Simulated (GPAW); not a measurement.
Records of electronic-structure calculations.

## Li/Al(110): simulated STM images

The cell holds 6 atoms: 5 Al and 1 Li. Cell: a = 4.050 Å, b = 2.864 Å, c = 22.342 Å, α = 90.0°, β = 90.0°, γ = 90.0°. Vacuum lies along c.

```
method                              : GPAW, PAW setups; slab in vacuum (and 1 further level or step)
program                             : GPAW 26.7.0
settings of one run                 : mode pw, cutoff 400 eV, PBE, k mesh (8, 11), fermi-dirac smearing, smearing width 0.1 eV, nbands 300, dipole on, probe 4.8 Å, height 4 Å, STM (-0.5, 0.5) V
cost                                : 3 runs, 8.4 min in all on 1 thread of Arm Neoverse V2, shared host (the runs of this entry)
notes                               : The images are of Tersoff-Hamann type: an s-wave tip, no tip-sample forces, heights closer than in a microscope. The in-plane lattice was kept as typed, which isn’t the functional’s own and leaves some strain; spin-orbit coupling and temperature are left out.
work function, upper and lower face : 3.429 and 4.046 eV
dipole along the normal             : 0.0395 e Å
corrugation at -0.5 V               : 0.0503 Å
corrugation at 0.5 V                : 0.0766 Å
```

The corrugation at constant current is largest at 0.5 V, where the tip height varies by 0.077 Å over the cell. Negative sample bias images filled states, positive bias empty ones. The two faces differ by 0.62 eV, the step that the slab's dipole makes (e p/(ε0 A) gives 0.62 eV), so the dipole layer is needed.

[Logs are printed without paths, hosts, clocks, repeated set-up lines and the standing remarks that a program may print on its own settings, such as how far it seeks lower states.]

[Hosts, paths, dates, database ids (printed as entryN), source tags and the programs' standing remarks are cut or masked in the printed files.]
